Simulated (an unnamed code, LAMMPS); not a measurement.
# Hybrid functionals on Al2O3 with crystalline order left by the classical run (155 atoms), part 2 of 3

Aim: see how levels and forces of Al2O3 with crystalline order left by the classical run (155 atoms) change from semilocal to hybrid functionals, and at what cost.

unnamed code; Kohn-Sham DFT, PBE, PAW (set soft_2), plane waves.

The cell: 62 Al and 93 O. The quench rate of 20 K/ps far exceeds what a furnace or splat quench reaches. The network of bonds at the start is that of the classical potential that made the cell. Only the Γ point is sampled, in a cell whose shortest periodic width is 12 Å.

So far. Step 3 (Plane-wave single point): The r.m.s. force component of 0.41 eV/Å and the pressure of 1.7 GPa set the scale for the differences below.

## Step 4: Functional HSE06

HSE06 mixes in a quarter of exact exchange at short range, which counters self-interaction, at a higher cost.

This step: Kohn-Sham DFT, HSE06, PAW (set soft_2), plane waves (unnamed code).

input.yaml

```yaml
crystal:
  lattice:
    - [11.6041, 0.0, 0.0]
    - [0.0, 11.6041, 0.0]
    - [0.0, 0.0, 11.6041]
  atoms:
    [... the 155 atom lines of step 3 ...]
kpoints:
  mp_grid: { grid: [1, 1, 1] }
hamiltonian:
  xc: hse06
scf:
  occupations: { method: fixed }
output:
  forces: true
  stress: true
  populations: true
  dos:
    method: { smearing: { sigma: 0.08 } }
    de: 0.1
    projected: { site_lists: { Al: [Al], O: [O] } }
  eigenvalues: true
```

Run with:

```bash
$ dft run input.yaml --threads 4 --pin off --max-ram 8192MiB --backend cpu --events-out ev --progress --plain --runs-dir out
```

What it wrote:

```text
Warning: output.stress: scf.convergence.dr2_threshold = 1e-7 eV (the SCF's general default) is looser than the 1.6e-9 eV advised for a printed stress (1e-10 eV for each atom of the cell: 155, of which 16 are counted). What an SCF threshold leaves in a stress goes as its square root, and in the free energy as the threshold itself, and one threshold admits the most on a small cell: [...]
Warning: output.stress: scf.exx.energy_threshold = 1e-6 eV is looser than the 1.6e-7 eV advised for a stress under a hybrid functional (1e-8 eV for each atom of the cell: 155, of which 16 are counted). Every SCF of the exchange loop can meet its threshold on dr2 while the loop round them stops early: [...]
exact exchange: scf.exx.singularity resolves to wigner_seitz, which cuts the screened interaction at the faces of the exchange supercell's Wigner-Seitz cell, so that each pair interacts once, at the shortest of its separations (the periodic images that this leaves out come, [...]
[...]
davidson cushion auto → on  (no smearing: the cushion is to keep the highest requested band from converging to the state above it; pin scf.eigensolver.cushion to override)
Crystal: 155 atoms, lattice volume = 1562.552 Å³
Basis set: ecut = 420 eV, 30647 PW (Γ), exchange–correlation on 160×160×160 points (8 copies of the dense FFT grid, shifted against one another)
Bands: 527, of which v1, the nominal top of the filled ones, is band 372 counted from 1 (371 counted from 0)
Symmetry: 1 space group operations
[...]
k-points: 1
[...]
SCF iter   1: F=—  HF=-86307.082399 eV  |F-HF|=—  |Δ(HF+E_count)|=         —  Δρ=2.26e-3  dr2=9.03e-2  ethr=1.77e-3  ⟨swp⟩=10.0  Hψ=2986  notcnv=0
[...]
SCF iter   4: F=-86307.124011 eV  HF=-86307.123923 eV  |F-HF|=8.82e-5  |Δ(HF+E_count)|=   4.42e-3  Δρ=2.58e-4  dr2=6.04e-4  ethr=4.20e-7  ⟨swp⟩=4.0  Hψ=1390  notcnv=0
SCF 1 stopped early in 4 iterations: F = -86307.124011 eV  dr2 = 6.04e-4
[...]
Exchange kernel: α = 0.2500, screened, ω = 0.2079 Å⁻¹, Wigner–Seitz truncation, v(0) = 968.1284 eV·Å³, q-mesh 1×1×1, nearest image of the exchange supercell L = 11.60 Å, pair-density grid 60×60×60, without the augmentation charges, whose exchange is taken in its separable form (sized by the pseudopotential files, [...]
Frozen-core exchange: fock
SCF iter   1: F=—  HF=-86324.551131 eV  |F-HF|=—  |Δ(HF+E_count)|=         —  Δρ=7.14e-3  dr2=5.66e-1  ethr=8.12e-7  ⟨swp⟩=11.0  Hψ=3136  notcnv=0
[...]
SCF iter   5: F=—  HF=-86324.584077 eV  |F-HF|=—  |Δ(HF+E_count)|=   2.46e-3  Δρ=1.87e-4  dr2=5.03e-4  ethr=1.45e-7  ⟨swp⟩=5.0  Hψ=1663  notcnv=0
SCF iter   6: F=-86324.583983 eV  HF=-86324.583986 eV  |F-HF|=2.88e-6  |Δ(HF+E_count)|=   9.14e-5  Δρ=4.56e-5  dr2=5.99e-5  ethr=6.22e-8  ⟨swp⟩=4.0  Hψ=1280  notcnv=0
SCF 2 stopped early in 6 iterations: F = -86324.583983 eV  dr2 = 5.99e-5
  Residual-converged pass: ⟨swp⟩=4.0  Hψ=1551  notcnv=0  max |occ|·‖R‖ = 4.9e-6 eV (tolerance 6.7e-6 eV)  dr2=6.09e-5  dr2_onsite=3.40e-6  max |Δocc| = 0.0e0
[...]
hybrid outer 1: dexx = +2.747e-1 eV, tail = 3.58e-4 eV
[...]
Frozen-core exchange: fock
SCF iter   1: F=—  HF=-86324.581945 eV  |F-HF|=—  |Δ(HF+E_count)|=         —  Δρ=6.96e-5  dr2=6.18e-5  ethr=2.41e-7  ⟨swp⟩=6.0  Hψ=1369  notcnv=0
[...]
SCF iter   5: F=-86324.581934 eV  HF=-86324.581934 eV  |F-HF|=5.82e-11  |Δ(HF+E_count)|=   1.09e-8  Δρ=5.53e-7  dr2=4.21e-9  ethr=6.01e-12 (applied; sched 4.75e-12)  ⟨swp⟩=3.0  Hψ=1448  notcnv=0
SCF 3 converged in 5 iterations: F = -86324.581934 eV  dr2 = 4.21e-9
[...]
hybrid outer 2: dexx = +3.206e-6 eV, tail = 5.91e-8 eV, Δε = 2.03e-3 eV (about 2.93e-5 eV left of the loop's levels), ΔF = 4.85e-3 eV/Å (tail 3.40e-4)
hybrid SCF converged: 2 outer / 11 inner (+4 warm-up), last move |dexx| = 3.21e-6 eV, tail = 5.91e-8 eV
Stability not checked: this state was not tested for a lower state beside it, because the functional holds exact exchange (a hybrid, or Hartree-Fock), whose exchange loop this test does not read (fock_operator; see scf.lower_state_search)
Free energy (F): -86324.581934 eV
Frozen-core exchange: fock
[...]
Internal energy: -86324.581934 eV  (E = F + TS)
E sigma→0 (E₀):  -86324.581934 eV
Fermi energy:    5.232993 eV
[...]
Σ components = -86324.581934   (vs F -86324.581934, Δ=-1.46e-11)
--- Forces (eV/Å), atoms counted from 1 ---
  atom   1  Al    -0.59967440     0.21738001     0.03722107
  atom   2  Al    -0.37396428     0.22615344     0.27487456
  atom   3  Al    -0.14650598    -0.13507807    -0.12624249
  atom   4  Al    -0.13437529     0.03455978    -0.32193421
[...]
atom 155  O      0.25834686     0.12095159     0.65922516
  max |Σ_I F_I| component: 3.14e-4 eV/Å
--- Stress (GPa, compression-positive) ---
       -1.311377      -0.527504       1.978178
       -0.527493      -5.435916      -2.140676
        1.978179      -2.140662      -7.837163
  P = ⅓ Tr σ = -4.8615 GPa (-48.615 kbar)
--- Band table (eV) ---
[...]
--- Löwdin populations: 155 sites ---
  site symbol       q [e]
     0     Al      1.5928
     1     Al      1.6455
     2     Al      1.5882
[...]
154      O      6.8807
  spilling = 0.008595 (of n_electrons = 744.000000)
```

The job ended after 10 min (4 threads of Arm Neoverse V1, shared host; peak memory 6.5 GiB; 40 min of CPU time).

The program notes that the exchange threshold is loose for the stress and the SCF threshold is loose for the stress.

Forces differ from the reference by 83 meV/Å r.m.s., 20 % of their size; the pressure by -6.5 GPa and the gap by +1.7 eV. It took 10 min and 15 cycles; the reference's time can't be set against it, since the two runs asked for unlike analyses.

The run gave:

```
free energy                                      : -86324.5819 eV
free energy per atom                             : -556.9328 eV/atom
SCF cycles                                       : 15
pressure                                         : -4.861 GPa
r.m.s. force component                           : 0.3959 eV/Å
longest force                                    : 1.518 eV/Å
Fermi energy                                     : 5.233 eV
gap (highest filled to lowest empty level) : 5.31 eV
spilling of the projection                       : 0.008595
```

Length of the force by element and coordination:

| element | coordination | atoms | mean length of the force (eV/Å) | spread | least | most |
| --- | --- | --- | --- | --- | --- | --- |
| Al | all | 62 | 0.544 | 0.234 | 0.151 | 1.27 |
| Al | 4 | 37 | 0.543 | 0.226 | 0.151 | 1.05 |
| Al | 5 | 21 | 0.546 | 0.255 | 0.234 | 1.27 |
| Al | 6 | 4 | 0.541 | 0.186 | 0.293 | 0.814 |
| O | all | 93 | 0.684 | 0.287 | 0.0302 | 1.52 |
| O | 2 | 9 | 0.797 | 0.224 | 0.362 | 1.07 |
| O | 3 | 77 | 0.651 | 0.273 | 0.0302 | 1.25 |
| O | 4 | 7 | 0.897 | 0.369 | 0.32 | 1.52 |

Löwdin charges by element and coordination (they lack the spilled electrons, 0.041 e an atom on average):

| element | coordination | atoms | mean charge (e) | spread | least | most |
| --- | --- | --- | --- | --- | --- | --- |
| Al | all | 62 | 1.39 | 0.0331 | 1.31 | 1.46 |
| Al | 4 | 37 | 1.41 | 0.0168 | 1.38 | 1.46 |
| Al | 5 | 21 | 1.36 | 0.0236 | 1.32 | 1.41 |
| Al | 6 | 4 | 1.33 | 0.0119 | 1.31 | 1.34 |
| O | all | 93 | -0.857 | 0.0161 | -0.902 | -0.825 |
| O | 2 | 9 | -0.885 | 0.0115 | -0.902 | -0.871 |
| O | 3 | 77 | -0.856 | 0.0127 | -0.886 | -0.825 |
| O | 4 | 7 | -0.836 | 0.008 | -0.851 | -0.827 |

Density of states as counts of states in windows of 1 eV (from the Fermi level), total and the larger projections:

| from (eV) | to (eV) | total | O p | Al p |
| --- | --- | --- | --- | --- |
| -10 | -8 | 0.0 | 0.0 | 0.0 |
| -8 | -7 | 17.2 | 13.0 | 1.1 |
| -7 | -6 | 58.9 | 44.8 | 4.6 |
| -6 | -5 | 74.3 | 58.0 | 10.2 |
| -5 | -4 | 76.3 | 63.1 | 9.2 |
| -4 | -3 | 91.6 | 80.7 | 7.6 |
| -3 | -2 | 98.6 | 91.4 | 4.4 |
| -2 | -1 | 93.5 | 89.3 | 2.1 |
| -1 | 0 | 45.8 | 44.2 | 0.7 |
| 0 | 1 | 1.6 | 1.6 | 0.0 |
| 1 | 5 | 0.0 | 0.0 | 0.0 |

The curve was stored every 0.100 eV, coarse against its broadening of 0.08 eV, so these counts are rough.

With fixed occupations the program's Fermi level is the highest filled level; weight inside the gap is the broadening of levels at its edges.

Between -21 and -10 eV lie 186 more states.

The levels nearest the highest filled one (over half full), pooled over k-points and spins:

| level less the highest filled one (eV) | occupation |
| --- | --- |
| -0.473 | 2 |
| -0.369 | 2 |
| -0.345 | 2 |
| -0.245 | 2 |
| -0.194 | 2 |
| 0 | 2 |
| 5.31 | 0 |
| 6.97 | 0 |
| 7.14 | 0 |
| 7.24 | 0 |
| 7.37 | 0 |
| 7.49 | 0 |

## Step 5: Functional r2SCAN (500 eV)

The meta-GGA r2SCAN uses the kinetic energy density as well as the density and its gradient. Besides, the cutoff goes from 420 to 500 eV.

This step: Kohn-Sham DFT, r2SCAN, PAW (set soft_2), plane waves (unnamed code).

Edit input.yaml of step 4 so:

```diff
@@ -10,3 +10,3 @@
 hamiltonian:
-  xc: hse06
+  xc: r2scan
 scf:
```

What it wrote:

```text
[...]
Crystal: 155 atoms, lattice volume = 1562.552 Å³
Basis set: ecut = 500 eV, 39607 PW (Γ), exchange–correlation on 360×360×360 points (64 copies of the dense FFT grid, shifted against one another)
Bands: 527, of which v1, the nominal top of the filled ones, is band 372 counted from 1 (371 counted from 0)
Symmetry: 1 space group operations
[...]
k-points: 1
[...]
SCF iter   1: F=—  HF=-86622.506422 eV  |F-HF|=—  |Δ(HF+E_count)|=         —  Δρ=8.22e-3  dr2=1.14e0  dr2_τ=9.26e0  ethr=1.77e-3  ⟨swp⟩=5.0  Hψ=1864  notcnv=0  defer=151
[...]
SCF iter   8: F=—  HF=-86628.156399 eV  |F-HF|=—  |Δ(HF+E_count)|=   3.98e-7  Δρ=2.88e-6  dr2=1.15e-7  dr2_τ=1.28e-8  ethr=2.63e-10  ⟨swp⟩=2.0  Hψ=701  notcnv=0  defer=148
SCF iter   9: F=-86628.156399 eV  HF=-86628.156399 eV  |F-HF|=1.72e-8  |Δ(HF+E_count)|=   4.26e-8  Δρ=1.61e-6  dr2=2.77e-8  dr2_τ=4.54e-9  ethr=1.34e-11  ⟨swp⟩=16.0  Hψ=3221  notcnv=0
SCF 1 converged in 9 iterations: F = -86628.156399 eV  dr2 = 2.77e-8
[...]
SCF converged after 9 iterations
Free energy (F): -86628.156399 eV
[...]
Internal energy: -86628.156399 eV  (E = F + TS)
E sigma→0 (E₀):  -86628.156399 eV
Fermi energy:    6.107680 eV
[...]
Σ components = -86628.156399   (vs F -86628.156399, Δ=0.00e0)
--- Forces (eV/Å), atoms counted from 1 ---
  atom   1  Al    -0.56200552     0.22318397     0.00750425
  atom   2  Al    -0.34202570     0.20946034     0.23385723
  atom   3  Al    -0.17543854    -0.14434288    -0.09653896
  atom   4  Al    -0.13182461     0.02089634    -0.34131535
[...]
atom 155  O      0.28584636     0.13231724     0.71181847
  max |Σ_I F_I| component: 1.77e-4 eV/Å
--- Stress (GPa, compression-positive) ---
       -0.751234      -0.543707       2.078802
       -0.543710      -4.960136      -2.230111
        2.078835      -2.230155      -7.406163
  P = ⅓ Tr σ = -4.3725 GPa (-43.725 kbar)
--- Band table (eV) ---
[...]
--- Löwdin populations: 155 sites ---
  site symbol       q [e]
     0     Al      1.5898
     1     Al      1.6344
     2     Al      1.5851
[...]
154      O      6.8820
  spilling = 0.008512 (of n_electrons = 744.000000)
```

It took 85 s on 4 threads; peak memory 4.7 GiB; 5.5 min of CPU time.

Forces differ from the reference by 64 meV/Å r.m.s., 16 % of their size; the pressure by -6.0 GPa and the gap by +0.73 eV. It took 85 s and 9 cycles; the reference's time can't be set against it, since the two runs asked for unlike analyses.

## Step 6: Functional LDA

LDA has no gradient correction and tends to overbind.

This step: Kohn-Sham DFT, LDA, PAW (set soft_2), plane waves (unnamed code).

Edit input.yaml of step 5 so:

```diff
@@ -10,3 +10,3 @@
 hamiltonian:
-  xc: r2scan
+  xc: lda
 scf:
```

What it wrote:

```text
[...]
Crystal: 155 atoms, lattice volume = 1562.552 Å³
Basis set: ecut = 420 eV, 30647 PW (Γ)
Bands: 527, of which v1, the nominal top of the filled ones, is band 372 counted from 1 (371 counted from 0)
Symmetry: 1 space group operations
[...]
k-points: 1
[...]
SCF iter   1: F=—  HF=-83666.523048 eV  |F-HF|=—  |Δ(HF+E_count)|=         —  Δρ=1.56e-2  dr2=3.51e0  ethr=1.77e-3  ⟨swp⟩=5.0  Hψ=1910  notcnv=0  defer=152
[...]
SCF iter   8: F=—  HF=-83665.446235 eV  |F-HF|=—  |Δ(HF+E_count)|=   5.40e-7  Δρ=3.21e-6  dr2=1.89e-7  ethr=3.66e-10  ⟨swp⟩=2.0  Hψ=669  notcnv=0  defer=148
SCF iter   9: F=-83665.446235 eV  HF=-83665.446235 eV  |F-HF|=7.99e-8  |Δ(HF+E_count)|=   1.99e-9  Δρ=2.80e-6  dr2=9.19e-8  ethr=1.34e-11  ⟨swp⟩=17.0  Hψ=3270  notcnv=0
SCF 1 converged in 9 iterations: F = -83665.446235 eV  dr2 = 9.19e-8
[...]
SCF converged after 9 iterations
Free energy (F): -83665.446235 eV
[...]
Internal energy: -83665.446235 eV  (E = F + TS)
E sigma→0 (E₀):  -83665.446235 eV
Fermi energy:    6.111180 eV
[...]
Σ components = -83665.446235   (vs F -83665.446235, Δ=0.00e0)
--- Forces (eV/Å), atoms counted from 1 ---
  atom   1  Al    -0.51137808     0.20234213     0.03206213
  atom   2  Al    -0.34618717     0.18409146     0.22453232
  atom   3  Al    -0.15195666    -0.17103619    -0.11685416
  atom   4  Al    -0.08450417     0.03458740    -0.32478082
[...]
atom 155  O      0.25051212     0.10464556     0.66775034
  max |Σ_I F_I| component: 2.58e-4 eV/Å
--- Stress (GPa, compression-positive) ---
       -4.846751      -0.529272       1.969994
       -0.529272      -8.854665      -2.048179
        1.969994      -2.048179     -10.914972
  P = ⅓ Tr σ = -8.2055 GPa (-82.055 kbar)
--- Band table (eV) ---
[...]
--- Löwdin populations: 155 sites ---
  site symbol       q [e]
     0     Al      1.6847
     1     Al      1.7361
     2     Al      1.6812
[...]
154      O      6.8143
  spilling = 0.008418 (of n_electrons = 744.000000)
```

It took 37 s on 4 threads; peak memory 2.1 GiB.

Forces differ from the reference by 84 meV/Å r.m.s., 21 % of their size; the pressure by -9.9 GPa and the gap by -0.084 eV.

## Step 7: Functional PBE0

PBE0 mixes in a quarter of exact exchange at all ranges.

This step: Kohn-Sham DFT, PBE0, PAW (set soft_2), plane waves (unnamed code).

Edit input.yaml of step 6 so:

```diff
@@ -10,3 +10,3 @@
 hamiltonian:
-  xc: lda
+  xc: pbe0
 scf:
```

What it wrote:

```text
[...]
Crystal: 155 atoms, lattice volume = 1562.552 Å³
Basis set: ecut = 420 eV, 30647 PW (Γ), exchange–correlation on 160×160×160 points (8 copies of the dense FFT grid, shifted against one another)
Bands: 527, of which v1, the nominal top of the filled ones, is band 372 counted from 1 (371 counted from 0)
Symmetry: 1 space group operations
[...]
k-points: 1
[...]
SCF iter   1: F=—  HF=-86307.177112 eV  |F-HF|=—  |Δ(HF+E_count)|=         —  Δρ=2.26e-3  dr2=9.04e-2  ethr=1.77e-3  ⟨swp⟩=10.0  Hψ=2985  notcnv=0
[...]
SCF iter   4: F=-86307.218849 eV  HF=-86307.218753 eV  |F-HF|=9.62e-5  |Δ(HF+E_count)|=   4.41e-3  Δρ=2.58e-4  dr2=6.01e-4  ethr=4.19e-7  ⟨swp⟩=4.0  Hψ=1387  notcnv=0
SCF 1 stopped early in 4 iterations: F = -86307.218849 eV  dr2 = 6.01e-4
[...]
Frozen-core exchange: fock
SCF iter   1: F=—  HF=-86343.466267 eV  |F-HF|=—  |Δ(HF+E_count)|=         —  Δρ=6.76e-3  dr2=5.30e-1  ethr=8.08e-7  ⟨swp⟩=11.0  Hψ=3134  notcnv=0
[...]
SCF iter   5: F=—  HF=-86343.593817 eV  |F-HF|=—  |Δ(HF+E_count)|=   5.43e-3  Δρ=2.45e-4  dr2=9.32e-4  ethr=6.62e-8  ⟨swp⟩=5.0  Hψ=1803  notcnv=0
SCF iter   6: F=-86343.593596 eV  HF=-86343.593612 eV  |F-HF|=1.61e-5  |Δ(HF+E_count)|=   2.05e-4  Δρ=4.20e-5  dr2=8.08e-5  ethr=6.62e-8  ⟨swp⟩=4.0  Hψ=1572  notcnv=0
SCF 2 stopped early in 6 iterations: F = -86343.593596 eV  dr2 = 8.08e-5
[...]
hybrid outer 1: dexx = +3.569e-1 eV, tail = 4.16e-4 eV
Frozen-core exchange: fock
SCF iter   1: F=—  HF=-86343.592295 eV  |F-HF|=—  |Δ(HF+E_count)|=         —  Δρ=6.09e-5  dr2=5.07e-5  ethr=2.80e-7  ⟨swp⟩=6.0  Hψ=1357  notcnv=0
[...]
SCF iter   5: F=—  HF=-86343.592291 eV  |F-HF|=—  |Δ(HF+E_count)|=   7.66e-8  Δρ=1.71e-6  dr2=3.00e-8  ethr=4.57e-12  ⟨swp⟩=12.0  Hψ=2017  notcnv=0
SCF iter   6: F=-86343.592291 eV  HF=-86343.592291 eV  |F-HF|=2.04e-10  |Δ(HF+E_count)|=   6.69e-9  Δρ=2.75e-7  dr2=8.82e-10  ethr=5.10e-12 (applied; sched 3.80e-12)  ⟨swp⟩=3.0  Hψ=1204  notcnv=0
SCF 3 converged in 6 iterations: F = -86343.592291 eV  dr2 = 8.82e-10
[...]
Free energy (F): -86343.592291 eV
Frozen-core exchange: fock
[...]
Internal energy: -86343.592291 eV  (E = F + TS)
E sigma→0 (E₀):  -86343.592291 eV
Fermi energy:    4.826128 eV
[...]
Σ components = -86343.592291   (vs F -86343.592291, Δ=0.00e0)
--- Forces (eV/Å), atoms counted from 1 ---
  atom   1  Al    -0.59478604     0.21424641     0.03891042
  atom   2  Al    -0.37390635     0.22322401     0.27090842
  atom   3  Al    -0.14946351    -0.13519484    -0.12409901
  atom   4  Al    -0.14096773     0.03571988    -0.32089904
[...]
atom 155  O      0.25873388     0.12058253     0.65701501
  max |Σ_I F_I| component: 2.90e-4 eV/Å
--- Stress (GPa, compression-positive) ---
       -1.385410      -0.523420       1.970266
       -0.523400      -5.494566      -2.140574
        1.970265      -2.140550      -7.919545
  P = ⅓ Tr σ = -4.9332 GPa (-49.332 kbar)
--- Band table (eV) ---
[...]
--- Löwdin populations: 155 sites ---
  site symbol       q [e]
     0     Al      1.5933
     1     Al      1.6453
     2     Al      1.5885
[...]
154      O      6.8805
  spilling = 0.008581 (of n_electrons = 744.000000)
```

It took 10 min on 4 threads; peak memory 6.5 GiB; 40 min of CPU time.

Forces differ from the reference by 82 meV/Å r.m.s., 20 % of their size; the pressure by -6.6 GPa and the gap by +2.5 eV. It took 10 min and 16 cycles; the reference's time can't be set against it, since the two runs asked for unlike analyses.

## Step 8: Functional PBEsol

PBEsol restores the gradient expansion of exchange for slowly varying densities and usually gives shorter bonds in solids than PBE.

This step: Kohn-Sham DFT, PBEsol, PAW (set soft_2), plane waves (unnamed code).

Edit input.yaml of step 7 so:

```diff
@@ -10,3 +10,3 @@
 hamiltonian:
-  xc: pbe0
+  xc: pbesol
 scf:
```

What it wrote:

```text
[...]
Crystal: 155 atoms, lattice volume = 1562.552 Å³
Basis set: ecut = 420 eV, 30647 PW (Γ), exchange–correlation on 160×160×160 points (8 copies of the dense FFT grid, shifted against one another)
Bands: 527, of which v1, the nominal top of the filled ones, is band 372 counted from 1 (371 counted from 0)
Symmetry: 1 space group operations
[...]
k-points: 1
[...]
SCF iter   1: F=—  HF=-84894.920220 eV  |F-HF|=—  |Δ(HF+E_count)|=         —  Δρ=1.42e-2  dr2=2.53e0  ethr=1.77e-3  ⟨swp⟩=5.0  Hψ=1904  notcnv=0  defer=152
[...]
SCF iter   8: F=—  HF=-84894.173251 eV  |F-HF|=—  |Δ(HF+E_count)|=   1.76e-7  Δρ=3.72e-6  dr2=2.27e-7  ethr=3.66e-10  ⟨swp⟩=2.0  Hψ=675  notcnv=0  defer=148
SCF iter   9: F=-84894.173251 eV  HF=-84894.173251 eV  |F-HF|=6.76e-8  |Δ(HF+E_count)|=   1.24e-7  Δρ=2.80e-6  dr2=9.16e-8  ethr=1.34e-11  ⟨swp⟩=17.0  Hψ=3309  notcnv=0
SCF 1 converged in 9 iterations: F = -84894.173251 eV  dr2 = 9.16e-8
[...]
SCF converged after 9 iterations
Free energy (F): -84894.173251 eV
[...]
Internal energy: -84894.173251 eV  (E = F + TS)
E sigma→0 (E₀):  -84894.173251 eV
Fermi energy:    6.354910 eV
[...]
Σ components = -84894.173251   (vs F -84894.173251, Δ=0.00e0)
--- Forces (eV/Å), atoms counted from 1 ---
  atom   1  Al    -0.45853404     0.19639712     0.07343956
  atom   2  Al    -0.29781694     0.19164490     0.16928738
  atom   3  Al    -0.17004340    -0.28252776    -0.15868586
  atom   4  Al    -0.03117688     0.07865863    -0.32898220
[...]
atom 155  O      0.34437686     0.17868488     0.82564459
  max |Σ_I F_I| component: 3.25e-5 eV/Å
--- Stress (GPa, compression-positive) ---
        0.848930      -0.560687       2.286569
       -0.560677      -3.496035      -2.276740
        2.286570      -2.276727      -5.188060
  P = ⅓ Tr σ = -2.6117 GPa (-26.117 kbar)
--- Band table (eV) ---
[...]
--- Löwdin populations: 155 sites ---
  site symbol       q [e]
     0     Al      1.6694
     1     Al      1.7220
     2     Al      1.6662
[...]
154      O      6.8247
  spilling = 0.008412 (of n_electrons = 744.000000)
```

Run time: 38 s. Hardware: 4 threads; peak memory 2.3 GiB.

Forces differ from the reference by 24 meV/Å r.m.s., 6.0 % of their size; the pressure by -4.3 GPa and the gap by -0.098 eV.

(Part 2 of 3 ends here.)

[Logs are printed without paths, hosts, clocks, repeated set-up lines and the standing remarks that a program may print on its own settings, such as how far it seeks lower states.]

[Hosts, paths, dates, database ids (printed as entryN), source tags and the programs' standing remarks are cut or masked in the printed files.]
